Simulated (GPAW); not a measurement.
## Core-hole calculation of the O K edge in CSO (R3m)

Aim: the dependence of the O K near-edge features of CSO (R3m) on volume.

Program: GPAW 26.7.0. Level of theory: X-ray absorption from dipole matrix elements to empty bands, plane-wave PAW LDA. Results are calculated unless marked as measured.

### Step 1. The starting structure

Symmetry: R3m, No. 160, trigonal system. Conventional cell: a = 6.588 Å, b = 6.588 Å, c = 6.071 Å, α = 90.00°, β = 90.00°, γ = 120.00°. Nearest to S lie 1 C at 1.56 Å. O has 1 C at 1.18 Å nearest. Nearest to C lie 1 O at 1.18 Å and 1 S at 1.56 Å. Farther neighbours and most contacts between anions are not listed.

### Step 2. The field without a hole

The ground state comes first: it tells whether the system has a gap, which decides how the excited electron is treated.

scf.py

```python
import numpy as np
from ase import Atoms
from ase.parallel import parprint, paropen
from gpaw import GPAW, PW, FermiDirac, Mixer, MixerDif, setup_paths
from gpaw.test import gen
setup_paths.insert(0, '.')
gen('O', name='nch1s', xcname='LDA', corehole=(1, 0, 0), write_xml=True)
from gpaw.mpi import world
world.barrier()

atoms = Atoms('SOC',
    cell=[[3.29398903, 1.90178545, 2.02351958],
     [-3.29398903, 1.90178545, 2.02351958],
     [0, -3.8035709, 2.02351958]],
    scaled_positions=[[0.541004, 0.541004, 0.541004],
     [0.991493, 0.991493, 0.991493],
     [0.797703, 0.797703, 0.797703]],
    pbc=True)
atoms.calc = calc = GPAW(legacy_gpaw=True, mode=PW(500), xc='LDA', setups={1: 'nch1s'},
    kpts={'size': (6, 6, 6), 'gamma': True}, occupations=FermiDirac(0.05),
    charge=0, mixer=Mixer(0.1, 5, 50), maxiter=150,
    convergence={'density': 0.0001}, txt='scf.txt')
energy = atoms.get_potential_energy() + calc.get_reference_energy()
ef = calc.get_fermi_level()
out = dict(energy=energy, fermi=ef, forces=atoms.get_forces().tolist())
parprint(f'all-electron energy {energy:.4f} eV, Fermi level {ef:.4f} eV')
ev = np.array([[calc.get_eigenvalues(k, s) for k in range(len(calc.get_ibz_k_points()))] for s in range(calc.get_number_of_spins())])
out['homo'], out['lumo'], out['counts'] = ev[ev < ef].max(), ev[ev > ef].min(), sorted(set((ev < ef).sum((0, 2)).tolist()))
out['filled'] = (ev[:, 0] < ef).sum(1).tolist()
import json
with paropen('out.json', 'w') as f:
    json.dump(out, f)
```

Launch:

```bash
> OMP_NUM_THREADS=1 mpirun -n 2 gpaw python scf.py
```

Numbers of over 12 decimals in the logs are rounded to 6 here.

What it wrote:

```text
Input parameters:
  convergence: {density: 0.0001}
  kpts: {gamma: True,
         size: (6, 6, 6)}
  maxiter: 150
  mixer: {backend: pulay,
          beta: 0.1,
          method: separate,
          nmaxold: 5,
          weight: 50}
  mode: {ecut: 500.0,
         name: pw}
  occupations: {fixmagmom: False,
                name: fermi-dirac,
                width: 0.05}
  setups: {1: nch1s}

Initialize ...

[... PAW data sets ...]

Reference energy: -13871.294550  # eV

Spin-paired calculation

[... convergence settings ...]
Symmetries present (total): 2
  [... symmetry matrices ...]

216 k-points: 6 x 6 x 6 Monkhorst-Pack grid + [1/12,1/12,1/12]
68 k-points in the irreducible part of the Brillouin zone
       k-points in crystal coordinates                weights
   0:     0.00000000    0.00000000    0.00000000          1/216
   1:     0.00000000    0.00000000    0.16666667          2/216
   2:     0.00000000    0.00000000    0.33333333          2/216
   3:     0.00000000    0.00000000    0.50000000          1/216
   4:     0.16666667   -0.16666667    0.00000000          2/216
   5:     0.16666667   -0.16666667    0.16666667          4/216
   6:     0.16666667   -0.16666667    0.33333333          4/216
   7:     0.16666667   -0.16666667    0.50000000          2/216
   8:     0.16666667    0.00000000   -0.33333333          4/216
   9:     0.16666667    0.00000000   -0.16666667          4/216
          ...
  67:     0.50000000    0.50000000    0.50000000          1/216

Wave functions: Plane wave expansion
  Cutoff energy: 500.000 eV
  Number of coefficients (min, max): 1909, 1948
  Pulay-stress correction: 0.000000 eV/Ang^3 (de/decut=0.000000)
  Using FFTW library
  Wavefunction extrapolation:
    Improved wavefunction reuse through dual PAW basis

Occupation numbers: Fermi-Dirac:
  width: 0.0500  # eV

Eigensolver
   Davidson(niter=2)

Densities:
  Coarse grid: 24*24*24 grid
  Fine grid: 48*48*48 grid
  Total Charge: 0.000000

Density mixing:
  Method: separate
  Backend: pulay
  Linear mixing parameter: 0.1
  old densities: 5
  Width of damping distribution: 1.1
  Damping of long wavelength oscillations: 50

[... Hamiltonian set-up ...]
Number of atoms: 3
Number of atomic orbitals: 12
Number of bands in calculation: 12
Number of valence electrons: 16
Bands to converge: occupied

... initialized

Initializing position-dependent things.

Density initialized from atomic densities
Creating initial wave functions:
  12 bands from LCAO basis set

       O

       C

       S

Atomic positions and initial magnetic moments

Positions:
   0 S     -0.000000    0.000000    3.284197    ( 0.0000,  0.0000,  0.0000)
   1 O      0.000000    0.000000    6.018916    ( 0.0000,  0.0000,  0.0000)
   2 C     -0.000000   -0.000000    4.842503    ( 0.0000,  0.0000,  0.0000)

Unit cell:
           periodic     x           y           z      points  spacing
  1. axis:    yes    3.293989    1.901785    2.023520    24     0.1732
  2. axis:    yes   -3.293989    1.901785    2.023520    24     0.1732
  3. axis:    yes    0.000000   -3.803571    2.023520    24     0.1732

  Lengths:   4.308339   4.308339   4.308339
  Angles:   99.735955  99.735955  99.735955

Effective grid spacing dv^(1/3) = 0.1765

iter:   1   -22.274823
iter:   2   -21.807033   -1.32  -0.97
iter:   3   -21.354867   -1.65  -1.06
iter:   4   -21.263860   -2.38  -1.26
iter:   5   -21.254139   -1.88  -1.46
iter:   6   -21.230710   -2.81  -1.75
iter:   7   -21.227584   -3.43  -2.22
iter:   8   -21.227304c  -4.39  -2.66
iter:   9   -21.227275c  -5.07  -2.90
iter:  10   -21.227268c  -5.84  -3.07
iter:  11   -21.227252c  -5.99  -3.16
iter:  12   -21.227254c  -6.44  -3.30
iter:  13   -21.227257c  -6.54  -3.43
iter:  14   -21.227256c  -6.91  -3.63
iter:  15   -21.227255c  -6.68  -3.82
iter:  16   -21.227255c  -7.87c -4.18c

Converged after 16 iterations.

Dipole moment: (0.000000, -0.000000, 3.664090) |e|*Ang

Energy contributions relative to reference atoms: (reference = -13871.294550)

Kinetic:        +19.224104
Potential:      -22.047388
External:        +0.000000
XC:             -18.483183
Entropy (-ST):   -0.000000
Local:           +0.079213
SIC:             +0.000000
--------------------------
Free energy:    -21.227255
Extrapolated:   -21.227255

Showing only first 2 kpts
 Kpt  Band  Eigenvalues  Occupancy
  0     6     -2.54532    2.00000
  0     7     -2.54532    2.00000
  0     8      2.46330    0.00000
  0     9      2.46330    0.00000

  1     6     -2.62810    2.00000
  1     7     -2.51048    2.00000
  1     8      2.49646    0.00000
  1     9      2.53076    0.00000

Fermi level: -0.76880

Gap: 4.791 eV
Transition (v -> c):
  (s=0, k=3, n=7, [0.00, 0.00, 0.50]) -> (s=0, k=9, n=8, [0.17, 0.00, -0.17])
Direct/indirect transitions are different
Direct gap: 4.935 eV
Transition at: (s=0, k=9, n=7, [0.17, 0.00, -0.17])

Forces in eV/Ang:
  0 S     0.00000    0.00000    0.10010
  1 O     0.00000   -0.00000   -1.10958
  2 C     0.00000   -0.00000    1.00770
Scalar-relativistic atomic LDA calculation for O (Oxygen, Z=8)
Core hole in 1s state (1s occupation: 2.0)
300 radial gridpoints.
|------------------------------------------------|
|------------------------------------------------|
[... the atom generator's iteration count ...]

Energy contributions:
-------------------------
Kinetic:      +74.266897
XC:            -7.772280
Potential:   -141.018865
-------------------------
Total:        -74.524248

state      eigenvalue         ekin         rmax
-----------------------------------------------
1s^2.0 :   -18.772897    28.821965        0.130
2s^2.0 :    -0.872866     3.204810        0.874
2p^4.0 :    -0.337925     2.553337        0.813
-----------------------------------------------
(units: Bohr and Hartree)

Generating PAW setup
Kinetic energy of the core from tauc = 57.689706
Cutoffs:
rc(s)=1.300
rc(p)=1.130
rc(d)=1.170
rc(vbar)=1.300
rc(comp)=1.260
rc(nct)=1.300

Kinetic energy of the core states: 57.643930
Charge: 0.0
Core electrons: 2.0
Valence electrons: 6.0
Pseudo-core charge: 0.000776
Shape function alpha=6.299
Pseudo-electron charge 5.666261
state    eigenvalue         norm
--------------------------------
2s(2) :    -0.872866     1.079797
*s    :     0.127134
2p(4) :    -0.337925     0.876472
*p    :     0.662075
*d    :     0.000000
--------------------------------

Diagonalizing with gridspacing h=0.050

state   all-electron     PAW
-------------------------------
2s:      -0.872866    -0.873954
2p:      -0.337925    -0.341740
*d:                    0.050276
*f:                    0.077289
-------------------------------
all-electron energy -13892.5218 eV, Fermi level -0.7688 eV
```

The job ended after 14 s (2 MPI ranks of Arm Neoverse V2, shared host; peak memory 0.19 GiB; 27 s of CPU time).

The mesh shows a gap of 4.79 eV, so the hole is first treated in a charged cell, without the excited electron.

### Step 3. Reference energy of the supercell

The photon energy needs a difference of total energies, so the cell and mesh of the coming hole run are first run without a hole.

scf.py: that of step 2 with these lines changed.

```diff
@@ -10,12 +10,15 @@
 
-atoms = Atoms('SOC',
-    cell=[[3.29398903, 1.90178545, 2.02351958],
-     [-3.29398903, 1.90178545, 2.02351958],
-     [0, -3.8035709, 2.02351958]],
-    scaled_positions=[[0.541004, 0.541004, 0.541004],
-     [0.991493, 0.991493, 0.991493],
-     [0.797703, 0.797703, 0.797703]],
+atoms = Atoms('S2O2C2',
+    cell=[[0, -3.8035709, -4.04703916],
+     [3.29398903, -1.90178545, 4.04703916],
+     [-3.29398903, -1.90178545, 4.04703916]],
+    scaled_positions=[[0.729498, 0.270502, 0.270502],
+     [0.229498, 0.770502, 0.770502],
+     [0.5042535, 0.4957465, 0.4957465],
+     [0.0042535, 0.9957465, 0.9957465],
+     [0.6011485, 0.3988515, 0.3988515],
+     [0.1011485, 0.8988515, 0.8988515]],
     pbc=True)
-atoms.calc = calc = GPAW(legacy_gpaw=True, mode=PW(500), xc='LDA', setups={1: 'nch1s'},
-    kpts={'size': (6, 6, 6), 'gamma': True}, occupations=FermiDirac(0.05),
+atoms.calc = calc = GPAW(legacy_gpaw=True, mode=PW(500), xc='LDA', setups={2: 'nch1s'},
+    kpts={'size': (4, 4, 4), 'gamma': True}, occupations=FermiDirac(0.02),
     charge=0, mixer=Mixer(0.1, 5, 50), maxiter=150,
```

What it wrote:

```text
Input parameters:
  convergence: {density: 0.0001}
  kpts: {gamma: True,
         size: (4, 4, 4)}
  maxiter: 150
  mixer: {backend: pulay,
          beta: 0.1,
          method: separate,
          nmaxold: 5,
          weight: 50}
  mode: {ecut: 500.0,
         name: pw}
  occupations: {fixmagmom: False,
                name: fermi-dirac,
                width: 0.02}
  setups: {2: nch1s}

Initialize ...

[...]
2s(2) :    -0.872866     1.079797
*s    :     0.127134
2p(4) :    -0.337925     0.876472
*p    :     0.662075
*d    :     0.000000
--------------------------------

Diagonalizing with gridspacing h=0.050

state   all-electron     PAW
-------------------------------
2s:      -0.872866    -0.873954
2p:      -0.337925    -0.341740
*d:                    0.050276
*f:                    0.077289
-------------------------------
all-electron energy -27785.0462 eV, Fermi level -0.7716 eV
[key lines of the parts left out:]
Converged after 16 iterations.
Dipole moment: (0.000000, 0.000000, 10.846164) |e|*Ang
Free energy:    -42.457115
Fermi level: -0.77159
```

Elapsed: 20 s, on 2 MPI ranks; peak memory 0.23 GiB.

Reference energy: -27785.046 eV with the cores included.

(Continued in part 2 of 3.)

[Banner, clock and machine lines of the logs are left out without a mark of their own.]

[Logs are printed without paths, hosts, clocks, repeated set-up lines and the standing remarks that a program may print on its own settings, such as how far it seeks lower states.]

[Hosts, paths, dates, database ids (printed as entryN), source tags and the programs' standing remarks are cut or masked in the printed files.]

[Lists of maxima count a maximum above −3 eV only where it reaches 4 % of the highest in the window and stands out from its surroundings by 2 % of it (1.5 % where it reaches 55 %); shoulders and weaker maxima are passed over, and of the rest the first, up to two pre-edge ones and the few strongest are named.]
